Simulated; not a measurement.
**Cs on Au(111): change of the work function**

How does one ordered layer of Cs (fcc site) change the work function of Au(111), and what dipole does each adsorbate carry?

Calculated with an electronic-structure code; plane-wave DFT, PBE, built-in PAW.

**1. Set-up**

The cell holds 4 atoms: 4 Au. Cell: a = 2.885 Å, b = 2.885 Å, c = 25.067 Å, α = 90.0°, β = 90.0°, γ = 60.0°. Vacuum lies along c.

**2. The clean slab**

The bare slab comes first, as the zero from which every change is counted. The two lowest layers are held at bulk places and the upper ones relax. The dipole correction removes the false field that a one-sided slab makes across the periodic vacuum, so each face gets a flat vacuum level of its own.

input.yaml

```yaml
crystal:
  lattice:
    - [2.8849956672, 0.0, 0.0]
    - [1.4424978336, 2.4984795376, 0.0]
    - [0.0, 0.0, 25.0667672949]
  atoms:
    - { symbol: Au, position: [0.0, 0.0, 0.3590411118] }
    - { symbol: Au, position: [0.3333333333, 0.3333333333, 0.4530137039] }
    - { symbol: Au, position: [0.6666666667, 0.6666666667, 0.5469862961] }
    - { symbol: Au, position: [0.0, 0.0, 0.6409588882] }
kpoints:
  mp_grid: { grid: [12, 12, 1] }
hamiltonian:
  xc: pbe
scf:
  occupations: { method: fermi_dirac, width: 0.1 }
  convergence: { dr2_threshold: 1.0e-08 }
efield:
  axis: 3
  dipole_correction: true
  ramp_position: 0.97
  ramp_width: 0.06
relax:
  f_tol: 0.02
  max_steps: 60
  constraints: [{ sites: [0, 1] }]
output:
  write_potential: true
  write_density: true
  volumetric_format: npy
```

Launch:

```
dft run input.yaml --threads 4 --pin off --max-ram 6144MiB --backend cpu --events-out ev --progress --plain --runs-dir out
```

Numbers of over 12 decimals in the logs are rounded to 6 here.

Log:

```text
Engine: dft, aarch64-unknown-linux-gnu
Pseudopotentials: kind: paw
Pseudopotential: Au, paw, valence charge 19, recommended cutoff 420 eV (normal), Au.paw
Functional definition: PBE
  parameter kappa = 0.804
  parameter beta = 0.066725
  exchange = pbe_x(kappa = kappa, mu = beta*pi^2/3)
  correlation = pbe_c(beta = beta)
Crystal: 4 atoms, lattice volume = 180.684 Å³
Basis set: ecut = 420 eV, 3551 PW (Γ), exchange–correlation on 40×40×360 points (8 copies of the dense FFT grid, shifted against one another)
Bands: 46, of which v1, the nominal top of the filled ones, is band 38 counted from 1 (37 counted from 0)
Symmetry: 6 space group operations
k-points: 19 of 144 (time reversal used)
Non-local potential: Au, projectors of the file, l = 0: 3, l = 1: 2, l = 2: 2, l = 3: 1
PAW form: soft (Blöchl's): semilocal exchange-correlation on the pseudo side does not see the compensation charge
PAW one-centre angular grid: Au, 590 points (default); XC on 64 Gauss nodes
Initial density: superposition of atomic densities (neutral atoms: chi_scale 0, normalization atom), corrected by the library's trained network
Initial wavefunctions: pseudopotential atomic-orbital guess
Functional: x = pbe(κ = 0.804, μ = 0.219515), c = pbe(β = 0.066725)
SCF iter   1: F=—  HF=-52596.643584 eV  |F-HF|=—  |Δ(HF+E_count)|=         —  Δρ=2.65e-3  dr2=1.90e-1  ethr=1.77e-3  p=0.000 e·Å  D=2.37e-14 V/Å  ΔV_dip=-0.00 eV  dr2_dipole=3.36e-8  V_vac-E_F(+/−)=4.66/4.66 eV  ⟨swp⟩=8.5  Hψ=3805  notcnv=0  defer=13
efield: sawtooth ramp at fractional position 0.9700 (set: `efield.ramp_position`, or a place that a band, a saddle search or an elastic batch's reference lends), width 0.0600; the density the first Hamiltonian is built on has a dipole p = 0.000 e·Å; the dipole correction subtracts the counter field D = 2.37e-14 V/Å, which shifts the + side's vacuum level by -0.00 eV against the − side's; the planar-averaged density in the ramp window peaks in size at 8.1e-6 e/Å³
preconditioner: auto → LDOS  [metal: Δε(μ)=0.172 eV  Ē_g=9.110 eV  σ=0.100 eV  W_gap=0.38  n_scr=18 (ndim 8)  ℏωp=18.3 eV  f_vac=0.579  D(μ)=1.84/eV (n_scr^D=10)  β→1.0]
SCF iter   2: F=—  HF=-52596.644384 eV  |F-HF|=—  |Δ(HF+E_count)|=   8.00e-4  Δρ=2.54e-3  dr2=2.99e-2  ethr=2.50e-4  p=-0.000 e·Å  D=-4.26e-5 V/Å  ΔV_dip=0.00 eV  dr2_dipole=1.07e-8  V_vac-E_F(+/−)=5.15/5.15 eV  ⟨swp⟩=2.2  Hψ=1469  notcnv=0  defer=30
SCF iter   3: F=—  HF=-52596.638979 eV  |F-HF|=—  |Δ(HF+E_count)|=   5.40e-3  Δρ=5.04e-4  dr2=1.80e-3  ethr=3.94e-5  p=-0.000 e·Å  D=-1.46e-5 V/Å  ΔV_dip=0.00 eV  dr2_dipole=1.41e-8  V_vac-E_F(+/−)=5.06/5.05 eV  ⟨swp⟩=2.0  Hψ=1309  notcnv=0  defer=30
SCF iter   4: F=—  HF=-52596.638909 eV  |F-HF|=—  |Δ(HF+E_count)|=   6.97e-5  Δρ=2.39e-4  dr2=4.64e-4  ethr=2.37e-6  p=-0.000 e·Å  D=-5.97e-6 V/Å  ΔV_dip=0.00 eV  dr2_dipole=7.06e-11  V_vac-E_F(+/−)=5.08/5.08 eV  ⟨swp⟩=2.3  Hψ=1444  notcnv=0  defer=30
SCF iter   5: F=—  HF=-52596.638859 eV  |F-HF|=—  |Δ(HF+E_count)|=   5.07e-5  Δρ=6.27e-5  dr2=1.28e-5  ethr=6.10e-7  p=-0.000 e·Å  D=-2.83e-6 V/Å  ΔV_dip=0.00 eV  dr2_dipole=2.71e-11  V_vac-E_F(+/−)=5.09/5.09 eV  ⟨swp⟩=2.1  Hψ=1264  notcnv=0  defer=30
SCF iter   6: F=—  HF=-52596.638839 eV  |F-HF|=—  |Δ(HF+E_count)|=   2.00e-5  Δρ=1.93e-5  dr2=5.65e-7  ethr=1.68e-8  p=-0.000 e·Å  D=-1.46e-6 V/Å  ΔV_dip=0.00 eV  dr2_dipole=6.15e-11  V_vac-E_F(+/−)=5.09/5.09 eV  ⟨swp⟩=3.1  Hψ=1629  notcnv=0  defer=30
SCF iter   7: F=—  HF=-52596.638889 eV  |F-HF|=—  |Δ(HF+E_count)|=   5.02e-5  Δρ=6.30e-6  dr2=5.33e-8  ethr=7.43e-10  p=-0.000 e·Å  D=-6.57e-7 V/Å  ΔV_dip=0.00 eV  dr2_dipole=1.61e-11  V_vac-E_F(+/−)=5.09/5.09 eV  ⟨swp⟩=2.0  Hψ=1292  notcnv=0  defer=30
SCF iter   8: F=-52596.638889 eV  HF=-52596.638889 eV  |F-HF|=8.66e-9  |Δ(HF+E_count)|=   2.57e-7  Δρ=1.33e-6  dr2=2.76e-9  ethr=1.32e-11  p=-0.000 e·Å  D=-9.20e-8 V/Å  ΔV_dip=0.00 eV  dr2_dipole=5.08e-13  V_vac-E_F(+/−)=5.09/5.09 eV  ⟨swp⟩=10.6  Hψ=6254  notcnv=0
SCF 1 converged in 8 iterations: F = -52596.638889 eV  dr2 = 2.76e-9
  greatest PAW one-centre occupation: 1.000 electrons in one spin orbital (limit 2), on the Au atom at site 0 (counted from 0), in its partial waves of l = 0
relax step   1: F+E_penalty+E_count = -52596.63888925 eV  Δ(F+E_penalty+E_count) = +0.000e0 eV  max|allowed force component| = 4.529e-1 eV/Å  Δτ_max = 0.0000 Å  (8 SCF iters, accepted)
Initial density: handed on by an earlier stage of this run
Initial wavefunctions: those handed on with the density
iter 1 solved again at ethr=6.60e-5 eV; its pass at ethr=3.10e-3 eV (dr2=5.02e-2 eV) is discarded
SCF iter   1: F=—  HF=-52596.690385 eV  |F-HF|=—  |Δ(HF+E_count)|=         —  Δρ=5.26e-3  dr2=5.37e-2  ethr=6.60e-5  p=0.000 e·Å  D=2.10e-6 V/Å  ΔV_dip=-0.00 eV  dr2_dipole=6.16e-4  V_vac-E_F(+/−)=5.11/5.11 eV  ⟨swp⟩=2.0  Hψ=3735  notcnv=0  defer=19
efield: sawtooth ramp at fractional position 0.9700 (set: `efield.ramp_position`, or a place that a band, a saddle search or an elastic batch's reference lends), width 0.0600; the density the first Hamiltonian is built on has a dipole p = 0.000 e·Å; the dipole correction subtracts the counter field D = 2.10e-6 V/Å, which shifts the + side's vacuum level by -0.00 eV against the − side's; the planar-averaged density in the ramp window peaks in size at 1.2e-5 e/Å³
preconditioner: auto → LDOS  [metal: Δε(μ)=0.042 eV  Ē_g=9.104 eV  σ=0.100 eV  W_gap=0.10  n_scr=18 (ndim 8)  ℏωp=18.3 eV  f_vac=0.572  D(μ)=2.06/eV (n_scr^D=10)  β→1.0]
SCF iter   2: F=—  HF=-52596.694783 eV  |F-HF|=—  |Δ(HF+E_count)|=   4.40e-3  Δρ=3.93e-3  dr2=9.20e-2  ethr=6.60e-5  p=0.004 e·Å  D=3.99e-3 V/Å  ΔV_dip=-0.10 eV  dr2_dipole=1.25e-2  V_vac-E_F(+/−)=4.99/5.09 eV  ⟨swp⟩=2.4  Hψ=1486  notcnv=0  defer=19
SCF iter   3: F=—  HF=-52596.676923 eV  |F-HF|=—  |Δ(HF+E_count)|=   1.79e-2  Δρ=6.43e-4  dr2=3.08e-3  ethr=6.60e-5  p=-0.002 e·Å  D=-1.74e-3 V/Å  ΔV_dip=0.04 eV  dr2_dipole=9.43e-4  V_vac-E_F(+/−)=5.14/5.10 eV  ⟨swp⟩=2.1  Hψ=1442  notcnv=0  defer=19
SCF iter   4: F=—  HF=-52596.676895 eV  |F-HF|=—  |Δ(HF+E_count)|=   2.77e-5  Δρ=3.74e-4  dr2=7.20e-4  ethr=4.05e-6  p=-0.002 e·Å  D=-2.42e-3 V/Å  ΔV_dip=0.06 eV  dr2_dipole=5.96e-5  V_vac-E_F(+/−)=5.15/5.09 eV  ⟨swp⟩=2.1  Hψ=1311  notcnv=0  defer=22
SCF iter   5: F=—  HF=-52596.676747 eV  |F-HF|=—  |Δ(HF+E_count)|=   1.48e-4  Δρ=7.00e-5  dr2=3.56e-5  ethr=9.47e-7  p=-0.003 e·Å  D=-3.00e-3 V/Å  ΔV_dip=0.08 eV  dr2_dipole=5.36e-6  V_vac-E_F(+/−)=5.17/5.09 eV  ⟨swp⟩=2.1  Hψ=1300  notcnv=0  defer=22
[...]
efield: sawtooth ramp at fractional position 0.9700 (set: `efield.ramp_position`, or a place that a band, a saddle search or an elastic batch's reference lends), width 0.0600; the density the first Hamiltonian is built on has a dipole p = -0.003 e·Å; the dipole correction subtracts the counter field D = -2.99e-3 V/Å, which shifts the + side's vacuum level by +0.08 eV against the − side's; the planar-averaged density in the ramp window peaks in size at 1.1e-5 e/Å³
preconditioner: auto → LDOS  [metal: Δε(μ)=0.030 eV  Ē_g=9.090 eV  σ=0.100 eV  W_gap=0.07  n_scr=18 (ndim 8)  ℏωp=18.3 eV  f_vac=0.571  D(μ)=2.08/eV (n_scr^D=10)  β→1.0]
SCF iter   2: F=—  HF=-52596.680202 eV  |F-HF|=—  |Δ(HF+E_count)|=   4.92e-5  Δρ=1.03e-3  dr2=4.91e-3  ethr=7.51e-6  p=-0.001 e·Å  D=-1.07e-3 V/Å  ΔV_dip=0.03 eV  dr2_dipole=1.07e-3  V_vac-E_F(+/−)=5.12/5.09 eV  ⟨swp⟩=2.3  Hψ=1669  notcnv=0  defer=32
SCF iter   3: F=—  HF=-52596.679210 eV  |F-HF|=—  |Δ(HF+E_count)|=   9.93e-4  Δρ=1.75e-4  dr2=8.20e-5  ethr=6.46e-6  p=-0.003 e·Å  D=-2.60e-3 V/Å  ΔV_dip=0.07 eV  dr2_dipole=9.63e-6  V_vac-E_F(+/−)=5.16/5.09 eV  ⟨swp⟩=2.0  Hψ=1319  notcnv=0  defer=32
SCF iter   4: F=—  HF=-52596.679208 eV  |F-HF|=—  |Δ(HF+E_count)|=   1.73e-6  Δρ=6.40e-5  dr2=1.93e-5  ethr=1.08e-7  p=-0.003 e·Å  D=-2.59e-3 V/Å  ΔV_dip=0.06 eV  dr2_dipole=7.14e-6  V_vac-E_F(+/−)=5.15/5.09 eV  ⟨swp⟩=3.1  Hψ=1610  notcnv=0  defer=32
SCF iter   5: F=—  HF=-52596.679204 eV  |F-HF|=—  |Δ(HF+E_count)|=   3.76e-6  Δρ=3.22e-5  dr2=5.79e-6  ethr=2.54e-8  p=-0.003 e·Å  D=-2.71e-3 V/Å  ΔV_dip=0.07 eV  dr2_dipole=1.92e-6  V_vac-E_F(+/−)=5.16/5.09 eV  ⟨swp⟩=2.3  Hψ=1097  notcnv=0  defer=32
SCF iter   6: F=—  HF=-52596.679242 eV  |F-HF|=—  |Δ(HF+E_count)|=   3.76e-5  Δρ=7.79e-6  dr2=3.31e-7  ethr=7.61e-9  p=-0.003 e·Å  D=-2.76e-3 V/Å  ΔV_dip=0.07 eV  dr2_dipole=1.30e-7  V_vac-E_F(+/−)=5.16/5.09 eV  ⟨swp⟩=2.6  Hψ=1366  notcnv=0  defer=32
SCF iter   7: F=-52596.679242 eV  HF=-52596.679242 eV  |F-HF|=2.74e-8  |Δ(HF+E_count)|=   1.19e-9  Δρ=2.02e-6  dr2=8.84e-9  ethr=1.32e-11  p=-0.003 e·Å  D=-2.78e-3 V/Å  ΔV_dip=0.07 eV  dr2_dipole=7.29e-10  V_vac-E_F(+/−)=5.16/5.09 eV  ⟨swp⟩=9.0  Hψ=6701  notcnv=0
SCF 3 converged in 7 iterations: F = -52596.679242 eV  dr2 = 8.84e-9
relax step   3: F+E_penalty+E_count = -52596.67924179 eV  Δ(F+E_penalty+E_count) = -2.442e-3 eV  max|allowed force component| = 3.338e-2 eV/Å  Δτ_max = 0.0445 Å  (7 SCF iters, accepted)
SCF iter   1: F=—  HF=-52596.679314 eV  |F-HF|=—  |Δ(HF+E_count)|=         —  Δρ=2.15e-4  dr2=1.30e-4  ethr=1.62e-6  p=-0.003 e·Å  D=-2.78e-3 V/Å  ΔV_dip=0.07 eV  dr2_dipole=2.24e-5  V_vac-E_F(+/−)=5.16/5.09 eV  ⟨swp⟩=3.0  Hψ=1833  notcnv=0  defer=33
efield: sawtooth ramp at fractional position 0.9700 (set: `efield.ramp_position`, or a place that a band, a saddle search or an elastic batch's reference lends), width 0.0600; the density the first Hamiltonian is built on has a dipole p = -0.003 e·Å; the dipole correction subtracts the counter field D = -2.78e-3 V/Å, which shifts the + side's vacuum level by +0.07 eV against the − side's; the planar-averaged density in the ramp window peaks in size at 1.2e-5 e/Å³
preconditioner: auto → LDOS  [metal: Δε(μ)=0.025 eV  Ē_g=9.092 eV  σ=0.100 eV  W_gap=0.06  n_scr=18 (ndim 8)  ℏωp=18.3 eV  f_vac=0.571  D(μ)=2.08/eV (n_scr^D=10)  β→1.0]
SCF iter   2: F=—  HF=-52596.679308 eV  |F-HF|=—  |Δ(HF+E_count)|=   5.60e-6  Δρ=1.39e-4  dr2=8.08e-5  ethr=1.71e-7  p=-0.003 e·Å  D=-3.01e-3 V/Å  ΔV_dip=0.08 eV  dr2_dipole=1.10e-5  V_vac-E_F(+/−)=5.17/5.09 eV  ⟨swp⟩=2.6  Hψ=1757  notcnv=0  defer=33
SCF iter   3: F=—  HF=-52596.679289 eV  |F-HF|=—  |Δ(HF+E_count)|=   1.93e-5  Δρ=2.59e-5  dr2=1.41e-6  ethr=1.06e-7  p=-0.003 e·Å  D=-2.83e-3 V/Å  ΔV_dip=0.07 eV  dr2_dipole=1.28e-7  V_vac-E_F(+/−)=5.16/5.09 eV  ⟨swp⟩=2.0  Hψ=1266  notcnv=0  defer=33
SCF iter   4: F=—  HF=-52596.679345 eV  |F-HF|=—  |Δ(HF+E_count)|=   5.59e-5  Δρ=7.47e-6  dr2=1.30e-7  ethr=1.86e-9  p=-0.003 e·Å  D=-2.85e-3 V/Å  ΔV_dip=0.07 eV  dr2_dipole=3.26e-9  V_vac-E_F(+/−)=5.16/5.09 eV  ⟨swp⟩=2.8  Hψ=1607  notcnv=0  defer=33
SCF iter   5: F=-52596.679345 eV  HF=-52596.679345 eV  |F-HF|=1.65e-8  |Δ(HF+E_count)|=   1.93e-9  Δρ=1.59e-6  dr2=5.86e-9  ethr=1.32e-11  p=-0.003 e·Å  D=-2.84e-3 V/Å  ΔV_dip=0.07 eV  dr2_dipole=1.52e-10  V_vac-E_F(+/−)=5.16/5.09 eV  ⟨swp⟩=8.5  Hψ=6506  notcnv=0
SCF 4 converged in 5 iterations: F = -52596.679345 eV  dr2 = 5.86e-9
relax step   4: F+E_penalty+E_count = -52596.67934504 eV  Δ(F+E_penalty+E_count) = -1.032e-4 eV  max|allowed force component| = 3.323e-4 eV/Å  Δτ_max = 0.0072 Å  (5 SCF iters, accepted)
NSCF: frozen V_eff on 19 k-points
the band table was solved once a step of the walk had ended and its energy, with any forces and stress, was formed, with the checks that follow a solve (4847 applications of the Hamiltonian). They found nothing against the state; the energy, forces and stress were not computed again (output.eigenvalues in the input reference)
WARN: The input density's exchange-correlation potential varies sharply where the density is thin. Do not read a vacuum level from v_tot or v_xc, or from such a field of the output density. On a cell that repeats whose density bears no net charge and no dipole along the vacuum's axis use v_es (v_loc + v_h of the components); under efield.dipole_correction with no amplitude use v_es + v_field, which holds any external [...]
SCF converged after 5 iterations
Free energy (F): -52596.679345 eV
Harris-Foulkes:  -52596.679345 eV  (|F-HF|=1.65e-8)
Internal energy: -52596.616976 eV  (E = F + TS)
E sigma→0 (E₀):  -52596.648161 eV
Entropy (-TS):   -0.062369 eV (-15.592 meV/atom)
Fermi energy:    4.576791 eV
Dipole field:    D = -0.002861 V/Å  (p = -0.002857 e·Å, saw-weighted, corrected)
Work function:   Φ+ = 5.1611 eV   Φ− = 5.0894 eV
Levels:          The Fermi level and band energies are counted from a zero that moves with the ramp; work functions are not
--- Per-component energies (eV) ---
  E_band       = -2028.269011
  E_kinetic    = 2417.174751
  E_local      = -123812.546977  (includes V_loc(G=0)·N_el)
  E_nonlocal   = 297.482364
  E_hartree    = 60807.442107
  E_xc         = -909.996381
  E_vxc        = -1098.008811  (∫ρ·V_xc dr)
  E_paw        = -38827.364876  (= ΣΔE_a)
  E_vpaw       = -1447.265215  (= ΣTr[D̂ρ^β])
  E_aug_tail   = 0.005791  (compensation charges beyond the density's cutoff)
  E_efield     = 0.000004  (sawtooth field / dipole correction)
  E_vefield    = 0.016683  (∫n·V_field dr)
  E_ewald      = 47431.186242
  E_smearing   = -0.062369  (= −TS)
  E_closure    = 0.000000  (closes the sum)
  Σ components = -52596.679345   (vs F -52596.679345, Δ=0.00e0)
--- Forces (eV/Å), atoms counted from 1 ---
  atom   1  Au    -0.00000000     0.00000000    -0.46100372
  atom   2  Au     0.00000000    -0.00000000     0.46099678
  atom   3  Au     0.00000000    -0.00000000    -0.00028478
  atom   4  Au     0.00000000    -0.00000000     0.00033228
  max |Σ_I F_I| component: 4.06e-5 eV/Å
--- Band table (eV; the first three rows and the last of 19) ---
  k-point 0: bands = [... 34 lower, 1.7691, 2.2535, 2.2535, 2.5120, 2.5120, 3.2454, 4.5875, 8.8871, ... 4 higher]
  k-point 1: bands = [... 34 lower, 1.7913, 1.9875, 2.2470, 2.3346, 2.5176, 3.6533, 5.1813, 8.9999, ... 4 higher]
  k-point 2: bands = [... 34 lower, 1.7371, 1.7451, 2.2250, 2.5297, 2.6213, 4.3338, 6.3960, 9.3547, ... 4 higher]
  k-point 18: bands = [... 34 lower, 2.3516, 2.3787, 7.4935, 7.5162, 7.5524, 8.1112, 9.4211, 9.4522, ... 4 higher]
--- Relaxed structure (4 steps of the walk, 4 accepted, 0 SCFs on fresh bases) ---
  F+E_penalty+E_count = -52596.67934504 eV   max|allowed force component| = 3.323e-4 eV/Å
  atoms:
    - { symbol: Au, position: [0.0, 0.0, 0.359041] }
    - { symbol: Au, position: [0.333333, 0.333333, 0.453014] }
    - { symbol: Au, position: [0.666667, 0.666667, 0.550234] }
    - { symbol: Au, position: [1.4451656389014542e-17, 0, 0.649948] }
```

Run time: 11 s. Hardware: 4 threads of Arm Neoverse V2, shared host; peak memory 0.51 GiB.

Relaxation path:

| step | energy less that of the first step (eV) | largest force component (eV/Å) |
| --- | --- | --- |
| 1 | 0.0000 | 0.4529 |
| 2 | -0.0379 | 0.1601 |
| 3 | -0.0404 | 0.0334 |
| 4 | -0.0405 | 0.0003 |

Forces are held to the 6 operations that the run works with; a distortion that breaks them can't arise in this run.

The atoms that moved most (Å):

| atom | dx | dy | dz | length |
| --- | --- | --- | --- | --- |
| Au4 | 0.000 | 0.000 | 0.225 | 0.225 |
| Au3 | 0.000 | 0.000 | 0.081 | 0.081 |

This step gave:

| Quantity | Value |
| --- | --- |
| energy at zero smearing | -52596.6482 eV |
| work function, upper face | 5.161 eV |
| work function, lower face | 5.089 eV |
| dipole along the normal | -0.002857 e·Å |
| step between the vacuum levels | 0.07172 eV |

Running mean over 2.356 Å of the planar mean; the ramp of the sawtooth is left out. Electron's electrostatic potential energy less the Fermi level against z:

z (Å), electron's electrostatic potential energy less the Fermi level (eV) and a bar from the least value:
```
        4       5.09 ##############################
        5       5.09 ##############################
        6       5.03 ##############################
        7       4.02 ############################
        8      -3.47 ###########
        9      -8.30 #
       10      -8.66 
       11      -8.73 
       12      -8.28 #
       13      -8.13 #
       14      -8.47 #
       15      -7.31 ###
       16      -8.13 #
       17      -5.77 ######
       18       2.69 #########################
       19       5.02 ##############################
       20       5.15 ##############################
       21       5.16 ##############################
       22       5.16 ##############################
```

The relaxation took 4 steps and lowered the energy by 0.040 eV; the largest force on the free atoms ends at 3.3e-4 eV/Å.

The work function of the upper face is 5.16 eV.

(Part 1 of 4 ends here.)

[Logs are printed without paths, hosts, clocks, repeated set-up lines and the standing remarks that a program may print on its own settings, such as how far it seeks lower states.]

[Hosts, paths, dates, database ids (printed as entryN), source tags and the programs' standing remarks are cut or masked in the printed files.]

[Maps of the electrostatic potential energy from the program leave out the sawtooth potential of an applied field or a dipole correction, so their vacuum need not be flat; planar profiles and work functions include it.]
